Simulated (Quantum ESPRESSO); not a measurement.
# ZrO2, fluorite type, strained in the (001) plane: a series in biaxial strain in the plane, part 5 of 7

Wanted: a table for ZrO2, fluorite type, strained in the (001) plane against biaxial strain in the plane, and what can be fitted to it.

Quantum ESPRESSO 7.5; plane-wave DFT, PBE, GBRV ultrasoft pseudopotentials.

So far. Step 2 (Variable-cell relaxation of the reference):  The last row is no step: it is a fresh SCF in the final cell with a new plane-wave basis, +0 meV from the row before. Step 3 (Variable-cell relaxation, -4 %):  The last row is no step: it is a fresh SCF in the final cell with a new plane-wave basis, -2 meV from the row before.

## (6) Variable-cell relaxation, -3 %

Contents of m1.relax.in:

```
&control
  prefix = 'm1.relax'
  outdir = './out'
  pseudo_dir = './pseudo'
  nstep = 40
  forc_conv_thr = 0.001
  calculation = 'vc-relax'
/
&system
  ibrav = 0
  nat = 6
  ntyp = 2
  ecutwfc = 50
  ecutrho = 250
  occupations = 'fixed'
/
&electrons
  conv_thr = 1e-10
  mixing_beta = 0.6
  electron_maxstep = 120
/
&ions
/
&cell
  cell_dofree = 'z'
  press_conv_thr = 0.3
/
ATOMIC_SPECIES
  Zr  91.2240  zr_pbe_v1.uspp.F.UPF
  O   15.9990  o_pbe_v1.2.uspp.F.UPF
CELL_PARAMETERS angstrom
  3.50849350073000 0.00000000000000 0.00000000000000
  0.00000000000000 3.50849350073000 0.00000000000000
  0.00000000000000 0.00000000000000 5.11520831100000
ATOMIC_POSITIONS crystal
  Zr  0.000000000000 0.000000000000 0.000000000000
  O   0.500000000000 0.000000000000 0.250000000000
  O   0.000000000000 0.500000000000 0.250000000000
  Zr  0.500000000000 0.500000000000 0.500000000000
  O   0.500000000000 0.000000000000 0.750000000000
  O   0.000000000000 0.500000000000 0.750000000000
K_POINTS automatic
  6 6 6 0 0 0
```

On the command line:

```bash
$ OMP_NUM_THREADS=1 mpirun -n 4 pw.x -nk 4 -in m1.relax.in > m1.relax.out
```

The log of the run:

```text
[banner, memory and clock lines left out]
Program PWSCF v.7.5 starts
[...]
Message from routine setup:
[...]
number of electrons       =        48.00
     number of Kohn-Sham states=           24
     kinetic-energy cutoff     =      50.0000  Ry
     charge density cutoff     =     250.0000  Ry
[...]
number of k points=    40
[...]
Dense  grid:    28429 G-vectors     FFT dimensions: (  36,  36,  50)
[...]
negative rho (up, down):  1.174E-01 0.000E+00
     Starting wfcs are   42 randomized atomic wfcs
[...]
negative rho (up, down):  1.210E-01 0.000E+00
[...]
estimated scf accuracy    <       2.27233585 Ry
[...]
negative rho (up, down):  1.230E-01 0.000E+00
[...]
estimated scf accuracy    <       1.80294803 Ry
[...]
negative rho (up, down):  1.243E-01 0.000E+00
[...]
estimated scf accuracy    <       0.02471687 Ry
[...]
negative rho (up, down):  1.246E-01 0.000E+00
[...]
estimated scf accuracy    <       0.07866491 Ry
[...]
negative rho (up, down):  1.259E-01 0.000E+00
[...]
estimated scf accuracy    <       0.02351100 Ry
[...]
negative rho (up, down):  1.253E-01 0.000E+00
[...]
estimated scf accuracy    <       0.00467509 Ry
[...]
negative rho (up, down):  1.253E-01 0.000E+00
[...]
estimated scf accuracy    <       0.00024324 Ry
[...]
negative rho (up, down):  1.252E-01 0.000E+00
[...]
estimated scf accuracy    <       0.00017620 Ry
[...]
negative rho (up, down):  1.253E-01 0.000E+00
[...]
estimated scf accuracy    <       0.00062500 Ry
[...]
negative rho (up, down):  1.253E-01 0.000E+00
[...]
estimated scf accuracy    <       0.00001278 Ry
[...]
negative rho (up, down):  1.253E-01 0.000E+00
[...]
estimated scf accuracy    <       0.00000273 Ry
[...]
negative rho (up, down):  1.253E-01 0.000E+00
[...]
estimated scf accuracy    <       0.00000748 Ry
[...]
negative rho (up, down):  1.253E-01 0.000E+00
[...]
estimated scf accuracy    <       0.00000067 Ry
[...]
negative rho (up, down):  1.253E-01 0.000E+00
[...]
estimated scf accuracy    <       0.00000004 Ry
[...]
negative rho (up, down):  1.253E-01 0.000E+00
[...]
estimated scf accuracy    <       0.00000002 Ry
[...]
negative rho (up, down):  1.253E-01 0.000E+00
[...]
estimated scf accuracy    <          2.8E-10 Ry
[...]
negative rho (up, down):  1.253E-01 0.000E+00
[...]
highest occupied level (ev):    13.1454
!    total energy              =    -328.38692706 Ry
     estimated scf accuracy    <          5.8E-11 Ry
[...]
one-electron contribution =     -41.41671835 Ry
     hartree contribution      =      52.91914254 Ry
     xc contribution           =     -65.42889763 Ry
     ewald contribution        =    -274.46045363 Ry
     convergence has been achieved in  17 iterations
     negative rho (up, down):  1.253E-01 0.000E+00
[...]
Total force =     0.000000     Total SCF correction =     0.000000
[...]
negative rho (up, down):  1.253E-01 0.000E+00
[...]
negative rho (up, down):  1.257E-01 0.000E+00
[...]
negative rho (up, down):  1.256E-01 0.000E+00
[...]
estimated scf accuracy    <       0.00006409 Ry
[...]
negative rho (up, down):  1.256E-01 0.000E+00
[...]
estimated scf accuracy    <       0.00000442 Ry
[...]
negative rho (up, down):  1.256E-01 0.000E+00
[...]
estimated scf accuracy    <       0.00000080 Ry
[...]
negative rho (up, down):  1.256E-01 0.000E+00
[...]
estimated scf accuracy    <       0.00000015 Ry
[...]
negative rho (up, down):  1.256E-01 0.000E+00
[...]
estimated scf accuracy    <       0.00000002 Ry
[...]
negative rho (up, down):  1.256E-01 0.000E+00
[...]
estimated scf accuracy    <          9.6E-09 Ry
[...]
negative rho (up, down):  1.256E-01 0.000E+00
[...]
highest occupied level (ev):    12.9980
!    total energy              =    -328.38812330 Ry
     estimated scf accuracy    <          4.7E-11 Ry
[...]
one-electron contribution =     -42.89569914 Ry
     hartree contribution      =      53.27763264 Ry
     xc contribution           =     -65.36886295 Ry
     ewald contribution        =    -273.40119385 Ry
     convergence has been achieved in   7 iterations
     negative rho (up, down):  1.256E-01 0.000E+00
[...]
Total force =     0.000000     Total SCF correction =     0.000000
[...]
negative rho (up, down):  1.256E-01 0.000E+00
[...]
negative rho (up, down):  1.256E-01 0.000E+00
[...]
negative rho (up, down):  1.256E-01 0.000E+00
[...]
estimated scf accuracy    <          1.8E-09 Ry
[...]
negative rho (up, down):  1.256E-01 0.000E+00
[...]
estimated scf accuracy    <          6.8E-10 Ry
[...]
negative rho (up, down):  1.256E-01 0.000E+00
[...]
estimated scf accuracy    <          1.6E-11 Ry
[...]
negative rho (up, down):  1.256E-01 0.000E+00
[...]
estimated scf accuracy    <          1.5E-11 Ry
[...]
negative rho (up, down):  1.256E-01 0.000E+00
[...]
estimated scf accuracy    <          1.4E-12 Ry
[...]
negative rho (up, down):  1.256E-01 0.000E+00
[...]
highest occupied level (ev):    12.9975
!    total energy              =    -328.38812332 Ry
     estimated scf accuracy    <          8.4E-14 Ry
[...]
one-electron contribution =     -42.90112813 Ry
     hartree contribution      =      53.27896472 Ry
     xc contribution           =     -65.36864850 Ry
     ewald contribution        =    -273.39731140 Ry
     convergence has been achieved in   6 iterations
     negative rho (up, down):  1.256E-01 0.000E+00
[...]
Total force =     0.000000     Total SCF correction =     0.000000
[...]
negative rho (up, down):  1.256E-01 0.000E+00
[...]
number of electrons       =        48.00
     number of Kohn-Sham states=           24
     kinetic-energy cutoff     =      50.0000  Ry
     charge density cutoff     =     250.0000  Ry
[...]
number of k points=    40
[...]
Dense  grid:    28741 G-vectors     FFT dimensions: (  36,  36,  50)
[...]
negative rho (up, down):  1.178E-01 0.000E+00
     Starting wfcs are   42 randomized atomic wfcs
[...]
negative rho (up, down):  1.213E-01 0.000E+00
[...]
estimated scf accuracy    <       2.23862019 Ry
[...]
negative rho (up, down):  1.233E-01 0.000E+00
[...]
estimated scf accuracy    <       1.80886261 Ry
[...]
negative rho (up, down):  1.247E-01 0.000E+00
[...]
estimated scf accuracy    <       0.02246386 Ry
[...]
negative rho (up, down):  1.250E-01 0.000E+00
[...]
estimated scf accuracy    <       0.07751712 Ry
[...]
negative rho (up, down):  1.265E-01 0.000E+00
[...]
estimated scf accuracy    <       0.01990884 Ry
[...]
negative rho (up, down):  1.256E-01 0.000E+00
[...]
estimated scf accuracy    <       0.01256443 Ry
[...]
negative rho (up, down):  1.256E-01 0.000E+00
[...]
estimated scf accuracy    <       0.00013241 Ry
[...]
negative rho (up, down):  1.258E-01 0.000E+00
[...]
estimated scf accuracy    <       0.00079009 Ry
[...]
negative rho (up, down):  1.258E-01 0.000E+00
[...]
estimated scf accuracy    <       0.00084969 Ry
[...]
negative rho (up, down):  1.258E-01 0.000E+00
[...]
estimated scf accuracy    <       0.00088184 Ry
[...]
negative rho (up, down):  1.257E-01 0.000E+00
[...]
estimated scf accuracy    <       0.00064058 Ry
[...]
negative rho (up, down):  1.257E-01 0.000E+00
[...]
estimated scf accuracy    <       0.00051815 Ry
[...]
negative rho (up, down):  1.256E-01 0.000E+00
[...]
estimated scf accuracy    <       0.00033079 Ry
[...]
negative rho (up, down):  1.256E-01 0.000E+00
[...]
estimated scf accuracy    <       0.00001735 Ry
[...]
negative rho (up, down):  1.256E-01 0.000E+00
[...]
estimated scf accuracy    <       0.00000029 Ry
[...]
negative rho (up, down):  1.256E-01 0.000E+00
[...]
estimated scf accuracy    <       0.00000908 Ry
[...]
negative rho (up, down):  1.256E-01 0.000E+00
[...]
estimated scf accuracy    <       0.00000012 Ry
[...]
negative rho (up, down):  1.256E-01 0.000E+00
[...]
estimated scf accuracy    <       0.00000019 Ry
[...]
negative rho (up, down):  1.256E-01 0.000E+00
[...]
estimated scf accuracy    <       0.00000005 Ry
[...]
negative rho (up, down):  1.256E-01 0.000E+00
[...]
estimated scf accuracy    <       0.00000002 Ry
[...]
negative rho (up, down):  1.256E-01 0.000E+00
[...]
estimated scf accuracy    <       0.00000007 Ry
[...]
negative rho (up, down):  1.256E-01 0.000E+00
[...]
estimated scf accuracy    <          6.8E-10 Ry
[...]
negative rho (up, down):  1.256E-01 0.000E+00
[...]
estimated scf accuracy    <          8.6E-09 Ry
[...]
negative rho (up, down):  1.256E-01 0.000E+00
[...]
estimated scf accuracy    <          3.2E-11 Ry
[...]
negative rho (up, down):  1.256E-01 0.000E+00
[...]
highest occupied level (ev):    12.9975
!    total energy              =    -328.38822158 Ry
     estimated scf accuracy    <          1.9E-13 Ry
[...]
one-electron contribution =     -42.90126796 Ry
     hartree contribution      =      53.27903356 Ry
     xc contribution           =     -65.36867577 Ry
     ewald contribution        =    -273.39731140 Ry
     convergence has been achieved in  25 iterations
     negative rho (up, down):  1.256E-01 0.000E+00
[...]
Total force =     0.000000     Total SCF correction =     0.000000
[...]
negative rho (up, down):  1.256E-01 0.000E+00
[...]
```

The job ended after 35 s (4 MPI ranks of AMD EPYC 9R14 (Zen 4), shared host; peak memory 0.41 GiB; 2.3 min of CPU time).

Step by step:

| step | energy less that of the first step (eV) | largest force (eV/Å) | volume (Å³) |
| --- | --- | --- | --- |
| 1 | 0.0000 | 0.0000 | 62.97 |
| 2 | -0.0163 | 0.0000 | 63.71 |
| 3 | -0.0163 | 0.0000 | 63.72 |
| 4 | -0.0176 | 0.0000 | 63.72 |

| conventional cell, symmetrised | before | after | change |
| --- | --- | --- | --- |
| a (Å) | 3.508 | 3.508 | +0.0 % |
| b (Å) | 3.508 | 3.508 | +0.0 % |
| c (Å) | 5.115 | 5.176 | +1.2 % |
| volume (Å³/atom) | 10.49 | 10.62 | +1.2 % |

 The last row is no step: it is a fresh SCF in the final cell with a new plane-wave basis, -1 meV from the row before.

Numbers from this step:

- free energy: -4467.9494 eV
- valence top, on the run's zero: 13.00 eV

## (7) Self-consistent run, -3 %

Contents of m1.scf.in:

```
&control
  prefix = 'm1.scf'
  outdir = './out'
  pseudo_dir = './pseudo'
  calculation = 'scf'
  tprnfor = .true.
/
&system
  ibrav = 0
  nat = 6
  ntyp = 2
  ecutwfc = 40
  ecutrho = 200
  occupations = 'fixed'
  nbnd = 28
/
&electrons
  conv_thr = 1e-09
  mixing_beta = 0.6
  electron_maxstep = 120
/
ATOMIC_SPECIES
  Zr  91.2240  zr_pbe_v1.uspp.F.UPF
  O   15.9990  o_pbe_v1.2.uspp.F.UPF
CELL_PARAMETERS angstrom
  3.50849350100000 0.00000000000000 0.00000000000000
  0.00000000000000 3.50849350100000 0.00000000000000
  0.00000000000000 0.00000000000000 5.17626177900000
ATOMIC_POSITIONS crystal
  Zr  0.000000000000 0.000000000000 0.000000000000
  O   0.500000000000 0.000000000000 0.249999998900
  O   0.000000000000 0.500000000000 0.249999998900
  Zr  0.500000000000 0.500000000000 0.500000000000
  O   0.500000000000 0.000000000000 0.750000001100
  O   0.000000000000 0.500000000000 0.750000001100
K_POINTS automatic
  6 6 6 0 0 0
```

On the command line:

```bash
$ OMP_NUM_THREADS=1 mpirun -n 4 pw.x -nk 4 -in m1.scf.in > m1.scf.out
```

The log of the run:

```text
[banner, memory and clock lines left out]
Program PWSCF v.7.5 starts
[...]
Message from routine setup:
[...]
number of electrons       =        48.00
     number of Kohn-Sham states=           28
     kinetic-energy cutoff     =      40.0000  Ry
     charge density cutoff     =     200.0000  Ry
[...]
number of k points=    40
[...]
Dense  grid:    20517 G-vectors     FFT dimensions: (  30,  30,  45)
[...]
negative rho (up, down):  1.259E-01 0.000E+00
     Starting wfcs are   42 randomized atomic wfcs
[...]
negative rho (up, down):  1.309E-01 0.000E+00
[...]
estimated scf accuracy    <       2.28365990 Ry
[...]
negative rho (up, down):  1.322E-01 0.000E+00
[...]
estimated scf accuracy    <       2.38737400 Ry
[...]
negative rho (up, down):  1.340E-01 0.000E+00
[...]
estimated scf accuracy    <       0.01482803 Ry
[...]
negative rho (up, down):  1.349E-01 0.000E+00
[...]
estimated scf accuracy    <       0.02311482 Ry
[...]
negative rho (up, down):  1.361E-01 0.000E+00
[...]
estimated scf accuracy    <       0.00031678 Ry
[...]
negative rho (up, down):  1.358E-01 0.000E+00
[...]
estimated scf accuracy    <       0.00257680 Ry
[...]
negative rho (up, down):  1.357E-01 0.000E+00
[...]
estimated scf accuracy    <       0.00026209 Ry
[...]
negative rho (up, down):  1.357E-01 0.000E+00
[...]
estimated scf accuracy    <       0.00001080 Ry
[...]
negative rho (up, down):  1.357E-01 0.000E+00
[...]
estimated scf accuracy    <       0.00000025 Ry
[...]
negative rho (up, down):  1.357E-01 0.000E+00
[...]
estimated scf accuracy    <       0.00000026 Ry
[...]
negative rho (up, down):  1.357E-01 0.000E+00
[...]
estimated scf accuracy    <       0.00000016 Ry
[...]
negative rho (up, down):  1.357E-01 0.000E+00
[...]
highest occupied, lowest unoccupied level (ev):    12.9985   16.0256
!    total energy              =    -328.38679250 Ry
     estimated scf accuracy    <          2.0E-10 Ry
[...]
one-electron contribution =     -42.90005561 Ry
     hartree contribution      =      53.27884616 Ry
     xc contribution           =     -65.36827165 Ry
     ewald contribution        =    -273.39731139 Ry
     convergence has been achieved in  12 iterations
     negative rho (up, down):  1.357E-01 0.000E+00
[...]
Total force =     0.000006     Total SCF correction =     0.000031
[...]
```

Wall time 7.6 s (4 MPI ranks); peak memory 0.34 GiB.

Numbers from this step:

```
free energy                          : -4467.9299 eV
conduction bottom, on the run's zero : 16.03 eV
gap by band count                    : 3.027 eV
```

## (8) Complex band structure, -3 %

Contents of m1.cbs.in:

```
&inputcond
  outdir = './out'
  prefixl = 'm1.scf'
  band_file = 'm1.cbs'
  ikind = 0
  ewind = 4.0
  epsproj = 1e-05
  nz1 = 7
  energy0 = 5.55
  denergy = -0.15
/
3
  0.00000000 0.00000000 1.00000000
  0.50000000 0.00000000 1.00000000
  0.50000000 0.50000000 1.00000000
45
```

On the command line:

```bash
$ OMP_NUM_THREADS=1 mpirun -n 4 pwcond.x -in m1.cbs.in > m1.cbs.out
```

The log of the run:

```text
[banner, memory and clock lines left out]
Program PWCOND v.7.5 starts
[citation notice left out]

[...]
./out/m1.scf.save/

[...]
negative rho (up, down):  1.357E-01 0.000E+00
     Reading collected, re-writing distributed wavefunctions

===== INPUT FILE containing the left lead =====

     GEOMETRY:

     lattice parameter (alat)  =       6.6301  a.u.
     the volume                =     429.9859 (a.u.)^3
     the cross section         =      43.9581 (a.u.)^2
     l of the unit cell        =       1.4754 (alat)
[...]
Right moving states:
   k1(2pi/a)   k2(2pi/a)   E-Ef (eV)
 Left moving states:
   k1(2pi/a)   k2(2pi/a)   E-Ef (eV)
[... further energies and points left out ...]
---  E-Ef =   -0.9000000  k =    0.5000000   0.5000000
---  ie =         44  ik =          3
 Nchannels of the left tip =            0
 Right moving states:
   k1(2pi/a)   k2(2pi/a)   E-Ef (eV)
 Left moving states:
   k1(2pi/a)   k2(2pi/a)   E-Ef (eV)

---  E-Ef =   -1.0500000  k =    0.5000000   0.5000000
---  ie =         45  ik =          3
 Nchannels of the left tip =            0
 Right moving states:
   k1(2pi/a)   k2(2pi/a)   E-Ef (eV)
 Left moving states:
   k1(2pi/a)   k2(2pi/a)   E-Ef (eV)

[...]
```

Elapsed: 82 s, on 4 MPI ranks; peak memory 0.32 GiB.

K across = (0, 0) in the cell's reciprocal vectors; values within 0.0025 1/Å of each other count once, columns are sorted by size at each energy, a dash where no further value was kept. Table of Im kz of the slowest decaying states by energy, zero at the highest filled level of the SCF mesh:

| energy (eV) | decay 1 (Å⁻¹) | decay 2 (Å⁻¹) | decay 3 (Å⁻¹) |
| --- | --- | --- | --- |
| -1.05 | 0.037 | 0.651 | 0.974 |
| -0.90 | 0.101 | 0.59 | 0.963 |
| -0.75 | 0.136 | 0.506 | 0.953 |
| -0.45 | 0.037 | 0.182 | 0.22 |
| -0.30 | 0.108 | 0.199 | 0.359 |
| -0.15 | 0.147 | 0.213 | 0.427 |
| 0.00 | 0.175 | 0.225 | 0.474 |
| 0.15 | 0.198 | 0.235 | 0.511 |
| 0.45 | 0.234 | 0.251 | 0.564 |
| 0.60 | 0.249 | 0.257 | 0.585 |
| 0.75 | 0.261 | 0.602 | 0.829 |
| 0.90 | 0.265 | 0.272 | 0.618 |
| 1.05 | 0.267 | 0.282 | 0.631 |
| 1.20 | 0.268 | 0.29 | 0.643 |
| 1.50 | 0.265 | 0.304 | 0.663 |
| 1.65 | 0.262 | 0.31 | 0.671 |
| 1.80 | 0.257 | 0.314 | 0.678 |
| 1.95 | 0.251 | 0.318 | 0.684 |
| 2.10 | 0.242 | 0.321 | 0.668 |
| 2.40 | 0.215 | 0.325 | 0.619 |
| 2.55 | 0.196 | 0.325 | 0.591 |
| 2.70 | 0.169 | 0.325 | 0.56 |
| 2.85 | 0.13 | 0.324 | 0.526 |
| 3.00 | 0.052 | 0.323 | 0.487 |
| 3.30 | 0.317 | 0.385 | 0.7 |
| 3.45 | 0.139 | 0.311 | 0.678 |
| 3.60 | 0.193 | 0.308 | 0.655 |
| 3.75 | 0.302 | 0.632 | 0.703 |
| 3.90 | 0.295 | 0.609 | 0.701 |
| 4.05 | 0.127 | 0.287 | 0.586 |
| 4.35 | 0.266 | 0.296 | 0.541 |
| 4.50 | 0.254 | 0.34 | 0.518 |
| 4.65 | 0.24 | 0.374 | 0.496 |
| 4.80 | 0.134 | 0.223 | 0.402 |
| 4.95 | 0.203 | 0.266 | 0.424 |
| 5.25 | 0.151 | 0.402 | 0.411 |
| 5.40 | 0.111 | 0.389 | 0.448 |
| 5.55 | 0.033 | 0.367 | 0.483 |

(Part 5 of 7 ends here.)

[Logs are printed without paths, hosts, clocks, repeated set-up lines and the standing remarks that a program may print on its own settings, such as how far it seeks lower states.]

[Hosts, paths, dates, database ids (printed as entryN), source tags and the programs' standing remarks are cut or masked in the printed files.]

[Maps of the electrostatic potential energy from the unnamed code leave out the sawtooth potential of an applied field or a dipole correction, so their vacuum need not be flat; planar profiles and work functions include it.]
